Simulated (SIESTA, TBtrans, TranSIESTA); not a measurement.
# 1 layer of Cu in Pt(100), on the host's in-plane sites: electron transport, first of a series

Aim: the trend of the conductance over a series that starts from 1 layer of Cu in Pt(100), on the host's in-plane sites. The current runs along the third cell vector; the first and last atoms are layers of the leads.

Program: SIESTA 5.4.2, TranSIESTA 5.4.2 and TBtrans 5.4.2. Level of theory: LDA, numerical atomic orbitals (SZP), PseudoDojo norm-conserving files converted to PSML; Green functions with half-infinite leads, in the first sound run; inputs show where later runs differ. Results are calculated unless marked as measured.

## Step 1: The starting structure

The cell holds 14 atoms: 13 Pt and 1 Cu. Cell: a = 2.807 Å, b = 2.807 Å, c = 27.335 Å, α = 90.0°, β = 90.0°, γ = 90.0°. Regions: left electrode layer, 4 atoms (4 Pt); scattering region, 6 atoms (5 Pt and 1 Cu); right electrode layer, 4 atoms (4 Pt). The structure's axis is c.

As a file:

```cif
data_structure
_symmetry_space_group_name_H-M 'P 1'
_symmetry_Int_Tables_number 1
_cell_length_a 2.8072
_cell_length_b 2.8072
_cell_length_c 27.3350
_cell_angle_alpha 90.000
_cell_angle_beta 90.000
_cell_angle_gamma 90.000
_cell_volume 215.41
loop_
_atom_site_label
_atom_site_type_symbol
_atom_site_fract_x
_atom_site_fract_y
_atom_site_fract_z
_atom_site_occupancy
Pt1 Pt 0.00000 0.00000 0.03631 1
Pt2 Pt 0.50000 0.50000 0.10893 1
Pt3 Pt 0.00000 0.00000 0.18154 1
Pt4 Pt 0.50000 0.50000 0.25416 1
Pt5 Pt 0.00000 0.00000 0.32678 1
Pt6 Pt 0.50000 0.50000 0.39940 1
Cu7 Cu 0.00000 0.00000 0.46369 1
Pt8 Pt 0.50000 0.50000 0.52799 1
Pt9 Pt 0.00000 0.00000 0.60060 1
Pt10 Pt 0.50000 0.50000 0.67322 1
Pt11 Pt 0.00000 0.00000 0.74584 1
Pt12 Pt 0.50000 0.50000 0.81846 1
Pt13 Pt 0.00000 0.00000 0.89107 1
Pt14 Pt 0.50000 0.50000 0.96369 1
```

## Step 2: The electrode

First the electrode alone: a periodic run of one principal layer, saved for the self-energies. Its Fermi level is the reference for all that follows.

Input file ELEC.fdf:

```
SystemLabel ELEC
NumberOfAtoms 4
NumberOfSpecies 2
%block ChemicalSpeciesLabel
  1 78 Pt
  2 29 Cu
%endblock ChemicalSpeciesLabel
LatticeConstant 1.0 Ang
%block LatticeVectors
  2.807214 0.000000 0.000000
  0.000000 2.807214 0.000000
  0.000000 0.000000 7.940000
%endblock LatticeVectors
AtomicCoordinatesFormat Ang
%block AtomicCoordinatesAndAtomicSpecies
  0.000000 0.000000 0.992500 1
  1.403607 1.403607 2.977500 1
  0.000000 0.000000 4.962500 1
  1.403607 1.403607 6.947500 1
%endblock AtomicCoordinatesAndAtomicSpecies
XC.Functional LDA
XC.Authors PW92
PAO.BasisSize SZP
PAO.EnergyShift 0.01 Ry
PAO.SplitNorm 0.15
Mesh.Cutoff 300 Ry
ElectronicTemperature 300 K
Spin non-polarized
MaxSCFIterations 200
SCF.MustConverge true
SCF.DM.Tolerance 0.0001
SCF.H.Tolerance 0.001 eV
SCF.Mixer.Method Pulay
SCF.Mixer.Weight 0.05
SCF.Mixer.History 10
WriteMullikenPop 1
%block kgrid.MonkhorstPack
  10 0 0 0.0
  0 10 0 0.0
  0 0 12 0.0
%endblock kgrid.MonkhorstPack
Diag.ParallelOverK true
TS.HS.Save true
TS.DE.Save true
```

The run is started by

```sh
OMP_NUM_THREADS=1 mpirun -n 4 siesta ELEC.fdf > s0.lead.out
```

The log of the run:

```text
[set-up: chosen lines alone; mixer, timer, moment and ruler lines and repeats of a warning are left out throughout]
                           *  WELCOME TO SIESTA  *
reinit: Reading from file ELEC.fdf
reinit: System Label: ELEC
Semicore shell(s) with  8 electrons included in the valence for Pt
Semicore shell(s) with  8 electrons included in the valence for Cu
%block PAO.Basis                 # Define Basis set
# WARNING: This information might be incomplete!
Pt                    5                    # Species label, number of l-shells
 n=5   0   1                         # n, l, Nzeta
   2.496
   1.000
 n=6   0   1                         # n, l, Nzeta
   6.317
   1.000
 n=5   1   1                         # n, l, Nzeta
   2.949
   1.000
 n=6   1   1                         # n, l, Nzeta
   6.317
   1.000
 n=5   2   1                         # n, l, Nzeta
   4.859
   1.000
Cu                    5                    # Species label, number of l-shells
 n=3   0   1                         # n, l, Nzeta
   2.156
   1.000
 n=4   0   1                         # n, l, Nzeta
   6.229
   1.000
 n=3   1   1                         # n, l, Nzeta
   2.393
   1.000
 n=4   1   1                         # n, l, Nzeta
   6.229
   1.000
 n=3   2   1                         # n, l, Nzeta
   4.057
   1.000
%endblock PAO.Basis
siesta: System type = bulk
initatomlists: Number of atoms, orbitals, and projectors:      4    52   128
redata: Spin configuration                          = none
redata: Mesh Cutoff                                 =   300.0000 Ry
redata: Max. number of SCF Iter                     =      200
Total number of electrons:    72.000000
siesta: k-grid: Number of k-points = 660
Attempting to read DM from file... Failed...
InitMesh: MESH = 30 x 30 x 90 = 81000
InitMesh: Mesh cutoff (required, used) =   300.000   315.641 Ry
[...]
iscf     Eharris(eV)        E_KS(eV)     FreeEng(eV)     dDmax    Ef(eV) dHmax(eV)
   scf:    1   -14207.843772   -14214.384098   -14214.399449  0.678889  0.168712  8.021624
   scf:    2   -14215.821515   -14215.108384   -14215.123844  0.017288 -0.051601  7.387899
   scf:    3   -14221.656526   -14219.331181   -14219.347162  0.156080 -2.606608  0.322764
   scf:    4   -14219.326526   -14219.337000   -14219.352338  0.014241 -2.396957  0.342354
   scf:    5   -14219.348087   -14219.344118   -14219.359795  0.008660 -2.514016  0.009884
   scf:    6   -14219.343789   -14219.344003   -14219.359613  0.001327 -2.495219  0.048029
   scf:    7   -14219.344249   -14219.344145   -14219.359793  0.000820 -2.506079  0.015809
mix: Pulay -- inversion failed, > SVD [rank/size] 4 / 6
   scf:    8   -14219.344155   -14219.344150   -14219.359803  0.000113 -2.507562  0.011460
   scf:    9   -14219.344151   -14219.344151   -14219.359804  0.000016 -2.507805  0.010750
   scf:   10   -14219.344151   -14219.344151   -14219.359805  0.000011 -2.507981  0.010236
   scf:   11   -14219.344151   -14219.344151   -14219.359806  0.000010 -2.508148  0.009750
   scf:   12   -14219.344144   -14219.344149   -14219.359813  0.000194 -2.511043  0.000995
   scf:   13   -14219.344146   -14219.344147   -14219.359814  0.000024 -2.511420  0.000251
SCF Convergence by DM+H criterion
max |DM_out - DM_in|         :     0.0000236373
max |H_out - H_in|      (eV) :     0.0002511030
SCF cycle converged after 13 iterations
[...]
siesta: E_KS(eV) =           -14219.3441
[...]
Max    0.000325    constrained
[...]
siesta: Final energy (eV):
siesta:  Band Struct. =   -2372.166884
siesta:       Kinetic =    4035.168699
siesta:       Hartree =    2114.429024
siesta:         Edftu =       0.000000
siesta:       Eso     =       0.000000
siesta:    Ext. field =       0.000000
siesta:         Exch. =   -2361.171466
siesta:         Corr. =    -207.569539
siesta:     Bulk bias =       0.000000
siesta:   Exch.-corr. =   -2568.741006
siesta:  Ion-electron =   -8784.790664
siesta:       Ion-ion =   -9015.410200
siesta:       Ekinion =       0.000000
siesta: D3 dispersion =       0.000000
siesta:         Total =  -14219.344147
siesta:         Fermi =      -2.511420
[...]
WARNING: BASIS_ENTHALPY and BASIS_HARRIS_ENTHALPY files are deprecated. They will be removed in future releases.
[...]
Mulliken Atomic Populations:
Atom #   charge [q] valence [e]  Species
     1    -0.000000   18.000000  Pt
     2    -0.000000   18.000000  Pt
     3     0.000000   18.000000  Pt
     4     0.000000   18.000000  Pt
--------------------
 Total    -0.000000
[...]
Job completed
Job completed
```

The job ended after 9.5 s (4 MPI ranks of Arm Neoverse V1, shared host; peak memory 0.66 GiB).

This step gave:

```yaml
free_energy: -14219.3598 eV
fermi_energy: -2.511 eV
orbitals: 52
largest_coupling_past_the_next_principal_layer: 0 eV
```

SIESTA lists orbital radii in bohr. The longest on the lead's atoms, 6.32 bohr, is 3.34 Å, so two such orbitals overlap up to 6.69 Å; the nearest atoms of layers two apart are 10.12 Å apart. The projectors of the pseudopotentials let the Hamiltonian reach a little farther than the overlap.

The open system couples each principal layer to its neighbours alone. The stored Hamiltonian has no element past the next layer.

## Step 3: Self-consistent junction, 0 V, 14 atoms, case layers 1

This step: LDA, numerical atomic orbitals (SZP), PseudoDojo norm-conserving files converted to PSML; open system by non-equilibrium Green functions (TranSIESTA 5.4.2).

Now the junction itself. A periodic cycle gives a start, then the density is found from Green functions with open boundaries, summed on a complex contour that starts below the deepest valence shell.

Input file DEV.fdf:

```
SystemLabel DEV
NumberOfAtoms 14
NumberOfSpecies 2
%block ChemicalSpeciesLabel
  1 78 Pt
  2 29 Cu
%endblock ChemicalSpeciesLabel
LatticeConstant 1.0 Ang
%block LatticeVectors
  2.807214 0.000000 0.000000
  0.000000 2.807214 0.000000
  0.000000 0.000000 27.335006
%endblock LatticeVectors
AtomicCoordinatesFormat Ang
%block AtomicCoordinatesAndAtomicSpecies
  0.000000 0.000000 0.992500 1
  1.403607 1.403607 2.977500 1
  0.000000 0.000000 4.962500 1
  1.403607 1.403607 6.947500 1
  0.000000 0.000000 8.932500 1
  1.403607 1.403607 10.917500 1
  0.000000 0.000000 12.675003 2
  1.403607 1.403607 14.432506 1
  0.000000 0.000000 16.417506 1
  1.403607 1.403607 18.402506 1
  0.000000 0.000000 20.387506 1
  1.403607 1.403607 22.372506 1
  0.000000 0.000000 24.357506 1
  1.403607 1.403607 26.342506 1
%endblock AtomicCoordinatesAndAtomicSpecies
XC.Functional LDA
XC.Authors PW92
PAO.BasisSize SZP
PAO.EnergyShift 0.01 Ry
PAO.SplitNorm 0.15
Mesh.Cutoff 300 Ry
ElectronicTemperature 300 K
Spin non-polarized
MaxSCFIterations 200
SCF.MustConverge true
SCF.DM.Tolerance 0.002
SCF.H.Tolerance 0.03 eV
TS.SCF.DM.Tolerance 0.0001
TS.SCF.H.Tolerance 2.205e-04 Ry
SCF.Mixer.Method Pulay
SCF.Mixer.Weight 0.05
SCF.Mixer.History 10
WriteMullikenPop 1
%block kgrid.MonkhorstPack
  10 0 0 0.0
  0 10 0 0.0
  0 0 2 0.0
%endblock kgrid.MonkhorstPack
%block TS.Elecs
  Left
  Right
%endblock TS.Elecs
%block TS.Elec.Left
  HS ELEC.TSHS
  DM-init bulk
  chemical-potential Left
  semi-inf-direction -A3
  electrode-position 1
  bulk true
  Eta 0.0001 eV
  Out-of-core true
  tbt.Out-of-core false
%endblock TS.Elec.Left
%block TS.Elec.Right
  HS ELEC.TSHS
  DM-init bulk
  chemical-potential Right
  semi-inf-direction +A3
  electrode-position end -1
  bulk true
  Eta 0.0001 eV
  Out-of-core true
  tbt.Out-of-core false
%endblock TS.Elec.Right
%block TS.ChemPots
  Left
  Right
%endblock TS.ChemPots
%block TS.ChemPot.Left
  mu V/2
  contour.eq
    begin
      C-Left
      T-Left
    end
%endblock TS.ChemPot.Left
%block TS.Contour.C-Left
  part circle
  from -130.0 eV + V/2 to -10 kT + V/2
  points 40
  method g-legendre
%endblock TS.Contour.C-Left
%block TS.Contour.T-Left
  part tail
  from prev to inf
  points 10
  method g-fermi
%endblock TS.Contour.T-Left
%block TS.ChemPot.Right
  mu -V/2
  contour.eq
    begin
      C-Right
      T-Right
    end
%endblock TS.ChemPot.Right
%block TS.Contour.C-Right
  part circle
  from -130.0 eV - V/2 to -10 kT - V/2
  points 40
  method g-legendre
%endblock TS.Contour.C-Right
%block TS.Contour.T-Right
  part tail
  from prev to inf
  points 10
  method g-fermi
%endblock TS.Contour.T-Right
TS.Elecs.Neglect.Principal true
TS.Contours.Eq.Pole 2.5 eV
%block TS.Contours.nEq
  neq
%endblock TS.Contours.nEq
%block TS.Contour.nEq.neq
  part line
  from -|V|/2 - 5 kT to |V|/2 + 5 kT
  delta 0.02 eV
  method mid-rule
%endblock TS.Contour.nEq.neq
Diag.ParallelOverK true
SaveElectrostaticPotential true
DM.UseSaveDM true
SolutionMethod transiesta
TS.Voltage 0 eV
TS.SCF.dQ.Converge false
TS.Contours.nEq.Eta 0.005 eV
```

The run is started by

```sh
OMP_NUM_THREADS=1 mpirun -n 4 siesta DEV.fdf > s0.scf0.out
```

The log of the run:

```text
[set-up: chosen lines alone; mixer, timer, moment and ruler lines and repeats of a warning are left out throughout]
                           *  WELCOME TO SIESTA  *
reinit: Reading from file DEV.fdf
reinit: System Label: DEV
Semicore shell(s) with  8 electrons included in the valence for Pt
Semicore shell(s) with  8 electrons included in the valence for Cu
# WARNING: This information might be incomplete!
siesta: System type = bulk
initatomlists: Number of atoms, orbitals, and projectors:     14   182   434
redata: Spin configuration                          = none
redata: Mesh Cutoff                                 =   300.0000 Ry
redata: Max. number of SCF Iter                     =      200
Total number of electrons:   253.000000
siesta: k-grid: Number of k-points = 116
Electrode: Left has very few k-points in the semi-infinite direction, at least 20 is recommended.
ts: Voltage                                         =    0.0000 Volts
ts: Electronic temperature                          =  300.000000 K
ts: Solution method                                 =    BTD
ts:           >> Electrodes <<
ts: >> Left
ts:   Semi-infinite direction for electrode         = negative wrt. E3
ts:   Chemical shift                                =    0.000000 eV
ts:   Electronic temperature                        =  300.000000 K
ts:   Bulk H, S in electrode region                 =    T
ts: >> Right
ts:   Semi-infinite direction for electrode         = positive wrt. E3
ts:   Chemical shift                                =    0.000000 eV
ts:   Electronic temperature                        =  300.000000 K
ts:   Bulk H, S in electrode region                 =    T
ts:            >> Residual contour <<
ts:    Number of poles                              =   16
ts:          >> Equilibrium contour <<
 Left principal cell is perfect!
 Right principal cell is perfect!
Attempting to read DM, EDM from TSDE file... Failed...
Attempting to read DM from file... Failed...
transiesta: Initialization run using siesta
InitMesh: MESH = 30 x 30 x 288 = 259200
InitMesh: Mesh cutoff (required, used) =   300.000   306.795 Ry
[...]
iscf     Eharris(eV)        E_KS(eV)     FreeEng(eV)     dDmax    Ef(eV) dHmax(eV)
   scf:    1   -45487.245963   -49406.160944   -49406.181184  1.927370  0.646946726.861068
   scf:    2    62527.752918   -17384.096581   -17384.113607 12.249820 -5.813118**********
   scf:    3   -56725.729016   -49688.243343   -49688.266287 11.260864  0.613020478.858577
   scf:    4   -51751.675105   -51033.459735   -51033.500141  0.691317 -0.342572245.175144
   scf:    5   -50994.953399   -51049.796283   -51049.844356  0.267144 -0.511100274.989925
   scf:    6   -50044.421572   -51079.999219   -51080.034769  0.402937 -0.200514242.701857
   scf:    7   -44576.737006   -49535.984909   -49536.009746  0.642731 -1.502018655.922276
   scf:    8   -49268.394059   -49406.030257   -49406.058760  0.068103 -1.696747672.629251
   scf:    9   -51901.047229   -50941.214616   -50941.246768  0.240771 -1.735392296.772485
   scf:   10   -44211.794263   -49517.275853   -49517.309725  0.690610 -0.277359687.673851
   scf:   11   -33487.794071   -42829.600425   -42829.610199  1.475899  2.012482**********
   scf:   12   -47563.163967   -45313.622974   -45313.648134  0.450545  1.386689**********
[... 59 further cycles ...]
ts-scf:    3   -61113.799359   -61118.304402   -61118.304402  0.112680 -3.266807  3.759424
ts-q:         D        E1        C1        E2        C2         dQ
ts-q:   108.248    71.229     0.767    71.229     0.776  0.204E-01
ts-scf:    4   -61118.636935   -61118.530159   -61118.530159  0.007643 -3.266807  1.360221
ts-q:   108.226    71.229     0.768    71.229     0.775 -0.256E-02
ts-scf:    5   -61118.348960   -61118.455189   -61118.455189  0.002953 -3.266807  0.209099
ts-q:   108.227    71.229     0.768    71.229     0.775 -0.167E-02
ts-scf:    6   -61118.445255   -61118.449887   -61118.449887  0.000257 -3.266807  0.132681
ts-q:   108.232    71.229     0.768    71.229     0.774  0.206E-02
ts-scf:    7   -61118.394435   -61118.420977   -61118.420977  0.000546 -3.266807  0.127930
ts-q:   108.229    71.229     0.768    71.229     0.774 -0.110E-02
ts-scf:    8   -61118.378408   -61118.400988   -61118.400988  0.000354 -3.266807  0.053088
ts-q:   108.239    71.229     0.767    71.229     0.774  0.847E-02
ts-scf:    9   -61118.392106   -61118.394436   -61118.394436  0.000957 -3.266807  0.472431
ts-q:   108.228    71.229     0.767    71.229     0.773 -0.256E-02
ts-scf:   10   -61118.294439   -61118.349698   -61118.349698  0.001295 -3.266807  0.129938
ts-q:   108.233    71.229     0.767    71.229     0.774  0.282E-02
ts-scf:   11   -61118.384068   -61118.365224   -61118.365224  0.000622 -3.266807  0.173284
ts-q:   108.236    71.229     0.767    71.229     0.774  0.506E-02
ts-scf:   12   -61118.380883   -61118.372355   -61118.372355  0.000168 -3.266807  0.277481
ts-q:   108.230    71.229     0.767    71.229     0.773 -0.265E-03
ts-scf:   13   -61118.337559   -61118.357142   -61118.357142  0.000526 -3.266807  0.001781
ts-q:   108.230    71.229     0.767    71.229     0.773 -0.246E-03
ts-scf:   14   -61118.357458   -61118.357293   -61118.357293  0.000007 -3.266807  0.001180
SCF Convergence by DM+H criterion
max |DM_out - DM_in|         :     0.0000066939
max |H_out - H_in|      (eV) :     0.0011800367
     Q(TS) - Q(dev)          :    -0.0002456816
SCF cycle converged after 14 iterations
[...]
siesta: E_KS(eV) =           -51366.9649
[...]
Max    0.075383    constrained
[...]
Max    0.075383    constrained
[...]
transiesta: Charge distribution, target =    253.00000
Total charge                  [Q]  :    252.99975
Device                        [D]  :    108.23041
Left                          [E1] :    71.22856
Left                 / device [C1] :     0.76732
Right                         [E2] :    71.22856
Right                / device [C2] :     0.77347
Other                         [O]  :      0.77144
Excess charge                [dQ]  : -2.45682E-04
[...]
siesta: Final energy (eV):
siesta:  Band Struct. =   -8610.213581
siesta:       Kinetic =   15467.741507
siesta:       Hartree =    8859.812606
siesta:         Edftu =       0.000000
siesta:       Eso     =       0.000000
siesta:    Ext. field =       0.000000
siesta:         Exch. =   -8254.480997
siesta:         Corr. =    -719.662438
siesta:     Bulk bias =       0.000000
siesta:   Exch.-corr. =   -8974.143435
siesta:  Ion-electron =  -35130.013951
siesta:       Ion-ion =  -31590.361595
siesta:       Ekinion =       0.000000
siesta: D3 dispersion =       0.000000
siesta:         Total =  -51366.964869
ts:         E-dN  =       0.000000
ts:     Band Stru =   -3759.310557
ts:       Kinetic =    7405.749462
ts:      Ion-elec =  -36819.414331
ts:         Total =  -61118.357293
siesta:         Fermi =      -3.266807
siesta: Atomic forces (eV/Ang):
siesta:      1    0.000000   -0.000000   -0.001722
siesta:      2   -0.000000    0.000000   -0.010493
siesta:      3    0.000000    0.000000   -0.007339
siesta:      4   -0.000000    0.000000   -0.011784
siesta:      5    0.000000   -0.000000   -0.057285
siesta:      6    0.000000    0.000000    0.064609
siesta:      7   -0.000000   -0.000000    0.001055
siesta:      8    0.000000    0.000000   -0.063576
siesta:      9    0.000000    0.000000    0.071181
siesta:     10    0.000000   -0.000000    0.075383
siesta:     11   -0.000000   -0.000000   -0.074492
siesta:     12    0.000000    0.000000    0.002682
siesta:     13    0.000000    0.000000    0.010582
siesta:     14   -0.000000   -0.000000    0.001696
siesta: ----------------------------------------
siesta:    Tot   -0.000000   -0.000000    0.000498
[...]
WARNING: BASIS_ENTHALPY and BASIS_HARRIS_ENTHALPY files are deprecated. They will be removed in future releases.
[...]
Mulliken Atomic Populations:
Atom #   charge [q] valence [e]  Species
     1    -0.000000   18.000000  Pt
     2    -0.000000   18.000000  Pt
     3     0.000016   17.999984  Pt
     4     0.002048   17.997952  Pt
     5     0.012831   17.987169  Pt
     6    -0.040095   18.040095  Pt
     7     0.050655   18.949345  Cu
     8    -0.040095   18.040095  Pt
     9     0.011604   17.988396  Pt
    10     0.004293   17.995707  Pt
    11    -0.001054   18.001054  Pt
    12     0.000043   17.999957  Pt
    13     0.000000   18.000000  Pt
    14     0.000000   18.000000  Pt
--------------------
 Total     0.000246
[...]
Job completed
Job completed
```

Wall time 2.2 min (4 MPI ranks); peak memory 0.78 GiB.

This step gave:

| Quantity | Value |
| --- | --- |
| orbitals | 182 |
| excess charge of the open region | -2.46e-4 e |

The open region is not held to a fixed charge; it ends 2.5e-4 electron under neutrality, which is small.

(Part 1 of 4 ends here.)

[Logs are printed without paths, hosts, clocks, repeated set-up lines and the standing remarks that a program may print on its own settings, such as how far it seeks lower states.]

[Hosts, paths, dates, database ids (printed as entryN), source tags and the programs' standing remarks are cut or masked in the printed files.]

[The hand estimate by Mott's formula is printed only where it lies within 25 % of the full integral.]
